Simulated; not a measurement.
### LuBe2V2, from a guessed structure to a relaxed one

It takes space group I4/mmm (No. 139, tetragonal). The conventional cell has a = 3.936 Å, b = 3.936 Å, c = 9.261 Å, α = 90.00°, β = 90.00°, γ = 90.00°. Lu has 8 Be at 3.04 Å and 10 V at 3.05 to 3.38 Å nearest. Nearest to V lie 4 Be at 2.24 Å and 1 V at 2.50 Å and 5 Lu at 3.05 to 3.38 Å. Be has 4 V at 2.24 Å and 4 Be at 2.78 Å and 4 Lu at 3.04 Å nearest. Farther neighbours are not listed.

| Item | Value |
| --- | --- |
| method | DFT, PBEsol, plane-wave PAW, files of the set soft_1, scalar-relativistic, ferromagnetic start, cell and ions relaxed at zero pressure; PAW set soft_1 |
| program | unnamed code |
| settings | cutoff 420 eV, 10×10×10 k-mesh, Fermi-Dirac occupations, smearing width 0.05 eV, collinear spin, PAW set soft 1, starting moments 0 2 2 0 0 μB |
| cost | 1 run, 4.2 min in all on 4 threads of Arm Neoverse N1, shared host (the runs of this entry) |
| notes | In doubt: warnings of the run leave room for a lower electronic state, so energies may not be the lowest and differences between runs may mislead. The program’s warnings: earlier solves read negative, negative dielectric reading and seeded moment not kept. Spin-orbit coupling is left out, which can matter for elements this heavy. |
| space group, relaxed | I4/mmm |
| conventional cell | a = 3.936, b = 3.936, c = 9.261 Å; α = 90.0°, β = 90.0°, γ = 90.0° |
| volume per atom | 14.34 Å³ (guess 12.45) |
| total moment | 0.00 μB in the cell of 5 atoms |

LuBe2V2 relaxes to I4/mmm with a = 3.936, b = 3.936 and c = 9.261 Å. The guessed volume was 13 % too small.

[Hosts, paths, dates, database ids (printed as entryN), source tags and the programs' standing remarks are cut or masked in the printed files.]
